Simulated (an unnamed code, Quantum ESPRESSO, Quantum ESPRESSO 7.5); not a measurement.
# Complex bands of SrZrO3, cubic perovskite type, lattice constant set to 3.994 Å

How good a tunnel barrier is SrZrO3, cubic perovskite type, lattice constant set to 3.994 Å?

Program: Quantum ESPRESSO 7.5. Level of theory: plane-wave DFT, LDA, GBRV ultrasoft pseudopotentials (cross-check by the unnamed code with PAW datasets). Results are calculated unless marked as measured.

The structure was built from a prototype and need not be the compound's stable phase.

## 1. The structure

The structure is cubic, space group Pm-3m (No. 221). The conventional cell has a = 3.994 Å, b = 3.994 Å, c = 3.994 Å, α = 90.00°, β = 90.00°, γ = 90.00°. Sr has 12 O at 2.82 Å nearest. Nearest to O lie 2 Zr at 2.00 Å and 4 Sr at 2.82 Å. Nearest to Zr lie 6 O at 2.00 Å. Farther neighbours and most contacts between anions are not listed.

Coordinates:

```cif
data_structure
_symmetry_space_group_name_H-M 'P 1'
_symmetry_Int_Tables_number 1
_cell_length_a 3.9940
_cell_length_b 3.9940
_cell_length_c 3.9940
_cell_angle_alpha 90.000
_cell_angle_beta 90.000
_cell_angle_gamma 90.000
_cell_volume 63.71
loop_
_atom_site_label
_atom_site_type_symbol
_atom_site_fract_x
_atom_site_fract_y
_atom_site_fract_z
_atom_site_occupancy
Sr1 Sr 0.00000 0.00000 0.00000 1
O2 O 0.50000 0.50000 0.00000 1
Zr3 Zr 0.50000 0.50000 0.50000 1
O4 O 0.50000 0.00000 0.50000 1
O5 O 0.00000 0.50000 0.50000 1
```

## 2. Ground state

pwcond needs a cell whose third axis lies along the current and stands perpendicular to the other two.

scf.in reads:

```
&control
  prefix = 'scf'
  outdir = './out'
  pseudo_dir = './pseudo'
  calculation = 'scf'
  tprnfor = .true.
/
&system
  ibrav = 0
  nat = 5
  ntyp = 3
  ecutwfc = 40
  ecutrho = 200
  occupations = 'fixed'
  nbnd = 24
/
&electrons
  conv_thr = 1e-09
  mixing_beta = 0.6
  electron_maxstep = 120
/
ATOMIC_SPECIES
  Sr  87.6200  sr_lda_v1.uspp.F.UPF
  O   15.9990  o_lda_v1.2.uspp.F.UPF
  Zr  91.2240  zr_lda_v1.uspp.F.UPF
CELL_PARAMETERS angstrom
  3.99400000000000 0.00000000000000 0.00000000000000
  0.00000000000000 3.99400000000000 0.00000000000000
  0.00000000000000 0.00000000000000 3.99400000000000
ATOMIC_POSITIONS crystal
  Sr  0.000000000000 0.000000000000 0.000000000000
  O   0.500000000000 0.500000000000 0.000000000000
  Zr  0.500000000000 0.500000000000 0.500000000000
  O   0.500000000000 0.000000000000 0.500000000000
  O   0.000000000000 0.500000000000 0.500000000000
K_POINTS automatic
  6 6 6 0 0 0
```

Run with:

```
> OMP_NUM_THREADS=1 mpirun -n 2 pw.x -nk 2 -in scf.in > scf.out
```

Output:

```text
Program PWSCF v.7.5 starts
[citation notice left out]

     Parallel version (MPI & OpenMP), running on       2 processor cores
     Number of MPI processes:                 2
     Threads/MPI process:                     1

     MPI processes distributed on     1 nodes
[...]
Current dimensions of program PWSCF are:
     Max number of different atomic species (ntypx) = 10
     Max number of k-points (npk) =  40000
     Max angular momentum in pseudopotentials (lmaxx) =  4
     Message from routine setup:
     using ibrav=0 with symmetry is DISCOURAGED, use correct ibrav instead

     K-points division:     npool     =       2
     Subspace diagonalization in iterative solution of the eigenvalue problem:
     a serial algorithm will be used

     G-vector sticks info
     --------------------
     sticks:   dense  smooth     PW     G-vecs:    dense   smooth      PW
     Sum         889     725    221                20377    14771    2517

     Using Slab Decomposition

     bravais-lattice index     =            0
     lattice parameter (alat)  =       7.5476  a.u.
     unit-cell volume          =     429.9528 (a.u.)^3
     number of atoms/cell      =            5
     number of atomic types    =            3
     number of electrons       =        40.00
     number of Kohn-Sham states=           24
     kinetic-energy cutoff     =      40.0000  Ry
     charge density cutoff     =     200.0000  Ry
     scf convergence threshold =      1.0E-09
     mixing beta               =       0.6000
     number of iterations used =            8  plain     mixing
     Exchange-correlation= SLA  PZ   NOGX NOGC
                           (   1   1   0   0   0   0   0)

     celldm(1)=   7.547566  celldm(2)=   0.000000  celldm(3)=   0.000000
     celldm(4)=   0.000000  celldm(5)=   0.000000  celldm(6)=   0.000000

     crystal axes: (cart. coord. in units of alat)
               a(1) = (   1.000000   0.000000   0.000000 )
               a(2) = (   0.000000   1.000000   0.000000 )
               a(3) = (   0.000000   0.000000   1.000000 )

     reciprocal axes: (cart. coord. in units 2 pi/alat)
               b(1) = (  1.000000  0.000000  0.000000 )
               b(2) = (  0.000000  1.000000  0.000000 )
               b(3) = (  0.000000  0.000000  1.000000 )

     PseudoPot. # 1 for Sr read from file:
     ./pseudo/sr_lda_v1.uspp.F.UPF
     Pseudo is Ultrasoft + core correction, Zval = 10.0
     Generated by new atomic code, or converted to UPF format
     Using radial grid of  883 points,  6 beta functions with:
                l(1) =   0
                l(2) =   0
                l(3) =   1
                l(4) =   1
                l(5) =   2
                l(6) =   2
     Q(r) pseudized with  6 coefficients,  rinner =    1.400   1.400   1.400
                                                       1.400   1.400

     PseudoPot. # 2 for O  read from file:
     ./pseudo/o_lda_v1.2.uspp.F.UPF
     Pseudo is Ultrasoft + core correction, Zval =  6.0
     Generated by new atomic code, or converted to UPF format
     Using radial grid of  737 points,  5 beta functions with:
                l(1) =   0
                l(2) =   0
                l(3) =   1
                l(4) =   1
                l(5) =   2
     Q(r) pseudized with  8 coefficients,  rinner =    0.900   0.900   0.900
                                                       0.900   0.900

     PseudoPot. # 3 for Zr read from file:
     ./pseudo/zr_lda_v1.uspp.F.UPF
     Pseudo is Ultrasoft + core correction, Zval = 12.0
     Generated by new atomic code, or converted to UPF format
     Using radial grid of  887 points,  6 beta functions with:
                l(1) =   0
                l(2) =   0
                l(3) =   1
                l(4) =   1
                l(5) =   2
                l(6) =   2
     Q(r) pseudized with  6 coefficients,  rinner =    1.200   1.200   1.200
                                                       1.200   1.200

     atomic species   valence    mass     pseudopotential
     Sr               10.00    87.62000     Sr( 1.00)
     O                 6.00    15.99900     O ( 1.00)
     Zr               12.00    91.22400     Zr( 1.00)

     48 Sym. Ops., with inversion, found

   Cartesian axes

     site n.     atom                  positions (alat units)
         1        Sr     tau(   1) = (   0.0000000   0.0000000   0.0000000  )
         2        O      tau(   2) = (   0.5000000   0.5000000   0.0000000  )
         3        Zr     tau(   3) = (   0.5000000   0.5000000   0.5000000  )
         4        O      tau(   4) = (   0.5000000   0.0000000   0.5000000  )
         5        O      tau(   5) = (   0.0000000   0.5000000   0.5000000  )

     number of k points=    20
                       cart. coord. in units 2pi/alat
        k(    1) = (   0.0000000   0.0000000   0.0000000), wk =   0.0092593
        k(    2) = (   0.0000000   0.0000000   0.1666667), wk =   0.0555556
        k(    3) = (   0.0000000   0.0000000   0.3333333), wk =   0.0555556
        k(    4) = (   0.0000000   0.0000000  -0.5000000), wk =   0.0277778
        k(    5) = (   0.0000000   0.1666667   0.1666667), wk =   0.1111111
        k(    6) = (   0.0000000   0.1666667   0.3333333), wk =   0.2222222
        k(    7) = (   0.0000000   0.1666667  -0.5000000), wk =   0.1111111
        k(    8) = (   0.0000000   0.3333333   0.3333333), wk =   0.1111111
        k(    9) = (   0.0000000   0.3333333  -0.5000000), wk =   0.1111111
        k(   10) = (   0.0000000  -0.5000000  -0.5000000), wk =   0.0277778
[...]
k(   20) = (  -0.5000000  -0.5000000  -0.5000000), wk =   0.0092593

     Dense  grid:    20377 G-vectors     FFT dimensions: (  36,  36,  36)

     Smooth grid:    14771 G-vectors     FFT dimensions: (  32,  32,  32)

     Estimated max dynamical RAM per process >      55.96 MB

     Estimated total dynamical RAM >     106.94 MB

     Check: negative core charge=   -0.000003

     Initial potential from superposition of free atoms

     starting charge      39.9712, renormalised to      40.0000

     negative rho (up, down):  1.224E-01 0.000E+00
     Starting wfcs are   38 randomized atomic wfcs

     total cpu time spent up to now is        1.7 secs

     per-process dynamical memory:    49.4 Mb

     Self-consistent Calculation

     iteration #  1     ecut=    40.00 Ry     beta= 0.60
     Davidson diagonalization with overlap
     ethr =  1.00E-02,  avg # of iterations =  2.0

     negative rho (up, down):  1.252E-01 0.000E+00

     total cpu time spent up to now is        2.2 secs

     total energy              =    -266.43352076 Ry
     estimated scf accuracy    <       1.65131767 Ry

     iteration #  2     ecut=    40.00 Ry     beta= 0.60
[...]
negative rho (up, down):  1.270E-01 0.000E+00

[...]
total energy              =    -266.84515946 Ry
     estimated scf accuracy    <       1.55847204 Ry

     iteration #  3     ecut=    40.00 Ry     beta= 0.60
[...]
negative rho (up, down):  1.284E-01 0.000E+00

[...]
total energy              =    -267.14196431 Ry
     estimated scf accuracy    <       0.01171879 Ry

     iteration #  4     ecut=    40.00 Ry     beta= 0.60
[...]
negative rho (up, down):  1.296E-01 0.000E+00

[...]
total energy              =    -267.14624203 Ry
     estimated scf accuracy    <       0.00652069 Ry

     iteration #  5     ecut=    40.00 Ry     beta= 0.60
[...]
negative rho (up, down):  1.297E-01 0.000E+00

[...]
total energy              =    -267.14772394 Ry
     estimated scf accuracy    <       0.00024913 Ry

     iteration #  6     ecut=    40.00 Ry     beta= 0.60
[...]
negative rho (up, down):  1.297E-01 0.000E+00

[...]
total energy              =    -267.14778567 Ry
     estimated scf accuracy    <       0.00000473 Ry

     iteration #  7     ecut=    40.00 Ry     beta= 0.60
[...]
negative rho (up, down):  1.297E-01 0.000E+00

[...]
total energy              =    -267.14778695 Ry
     estimated scf accuracy    <       0.00000009 Ry

     iteration #  8     ecut=    40.00 Ry     beta= 0.60
[...]
negative rho (up, down):  1.297E-01 0.000E+00

[...]
total energy              =    -267.14778699 Ry
     estimated scf accuracy    <       0.00000001 Ry

     iteration #  9     ecut=    40.00 Ry     beta= 0.60
[...]
negative rho (up, down):  1.297E-01 0.000E+00

[...]
total energy              =    -267.14778699 Ry
     estimated scf accuracy    <          1.2E-09 Ry

     iteration # 10     ecut=    40.00 Ry     beta= 0.60
[...]
negative rho (up, down):  1.297E-01 0.000E+00

[...]
End of self-consistent calculation

          k = 0.0000 0.0000 0.0000 (  1839 PWs)   bands (ev):

   -35.7117 -22.5548 -14.1897 -14.1897 -14.1897  -6.2627  -5.8803  -5.8803
    -4.5697  -4.5697  -4.5697   8.5000   8.5000   8.5000   9.0689   9.0689
     9.0689  10.1948  10.1948  10.1948  13.7273  13.7273  13.7273  15.4703

          k = 0.0000 0.0000 0.1667 (  1839 PWs)   bands (ev):

   -35.7100 -22.5514 -14.3123 -14.1857 -14.1857  -6.3540  -5.8713  -5.5702
    -4.5645  -4.5645  -4.3787   8.1612   8.3783   8.3783   8.7826   8.7826
     8.8429   9.2208  10.1463  10.1463  13.8454  14.4558  14.4558  15.7029

          k = 0.0000 0.0000 0.3333 (  1839 PWs)   bands (ev):

   -35.7066 -22.5448 -14.5382 -14.1776 -14.1776  -6.6116  -5.8531  -4.7349
    -4.5539  -4.5539  -4.0745   6.9935   8.0873   8.0873   8.1233   8.3826
     8.3826   8.4509  10.1015  10.1015  14.1218  15.9433  15.9433  16.5536

          k = 0.0000 0.0000-0.5000 (  1840 PWs)   bands (ev):

   -35.7050 -22.5415 -14.6431 -14.1736 -14.1736  -6.7270  -5.8440  -4.5487
    -4.5487  -4.2605  -3.9443   6.2041   7.8554   7.9217   7.9217   8.2461
     8.2461   8.2769  10.0890  10.0890  14.2899  16.8636  16.8636  17.0794

          k = 0.0000 0.1667 0.1667 (  1843 PWs)   bands (ev):

   -35.7083 -22.5479 -14.3121 -14.3071 -14.1818  -6.3003  -5.6460  -5.6263
    -4.5575  -4.4655  -4.2928   7.6307   8.2560   8.3251   8.3318   8.5257
     9.0732   9.2133   9.3883  10.0808  14.5020  14.6117  14.8095  16.2298

          k = 0.0000 0.1667 0.3333 (  1835 PWs)   bands (ev):

   -35.7050 -22.5407 -14.5378 -14.3042 -14.1740  -6.4290  -5.6591  -5.0216
    -4.5436  -4.2728  -4.0716   6.8897   7.1222   7.9633   8.1507   8.1527
     8.4804   9.1496   9.3217  10.0209  14.7968  15.8741  16.0047  16.9968

[...]
highest occupied, lowest unoccupied level (ev):    10.2658   13.7273

!    total energy              =    -267.14778699 Ry
     estimated scf accuracy    <          3.1E-11 Ry

     The total energy is the sum of the following terms:
     one-electron contribution =     -50.74009495 Ry
     hartree contribution      =      49.48702800 Ry
     xc contribution           =     -58.12330417 Ry
     ewald contribution        =    -207.77141586 Ry

     convergence has been achieved in  10 iterations

     negative rho (up, down):  1.297E-01 0.000E+00

     Forces acting on atoms (cartesian axes, Ry/au):

     atom    1 type  1   force =     0.00000000    0.00000000    0.00000000
     atom    2 type  2   force =     0.00000000    0.00000000    0.00000000
     atom    3 type  3   force =     0.00000000    0.00000000    0.00000000
     atom    4 type  2   force =     0.00000000    0.00000000    0.00000000
     atom    5 type  2   force =     0.00000000    0.00000000    0.00000000

     Total force =     0.000000     Total SCF correction =     0.000000

[...]
=------------------------------------------------------------------------------=
   JOB DONE.
=------------------------------------------------------------------------------=
```

Elapsed: 8.4 s, on 2 MPI ranks of Intel Xeon Platinum 8488C (Sapphire Rapids), shared host; peak memory 0.2 GiB.

Read from the output:

| Item | Value |
| --- | --- |
| free energy | -3634.7308 eV |
| valence top, on the run's zero | 10.27 eV |
| conduction bottom, on the run's zero | 13.73 eV |
| gap by band count | 3.461 eV |

The program's own clock; routines nest. Time by routine:

| routine | wall time (s) | calls |
| --- | --- | --- |
| PWSCF | 7.59 | 1 |
| electrons | 5.74 | 1 |
| c_bands | 4.13 | 10 |
| cegterg | 3.57 | 100 |
| h_psi | 2.73 | 449 |
| vloc_psi | 2.13 | 449 |
| fftw | 2.09 | 16088 |
| init_run | 1.34 | 1 |
| sum_band | 1.09 | 10 |
| hinit0 | 0.56 | 1 |
| newd | 0.52 | 11 |
| wfcinit | 0.47 | 1 |
| calbec | 0.44 | 589 |
| h_psi:calbec | 0.31 | 449 |

The run needed 10 iterations to bring the estimated error under 1e-09 Ry.

(Continued in part 2 of 4.)

[Logs are printed without paths, hosts, clocks, repeated set-up lines and the standing remarks that a program may print on its own settings, such as how far it seeks lower states.]

[Hosts, paths, dates, database ids (printed as entryN), source tags and the programs' standing remarks are cut or masked in the printed files.]

[Maps of the electrostatic potential energy from the unnamed code leave out the sawtooth potential of an applied field or a dipole correction, so their vacuum need not be flat; planar profiles and work functions include it.]
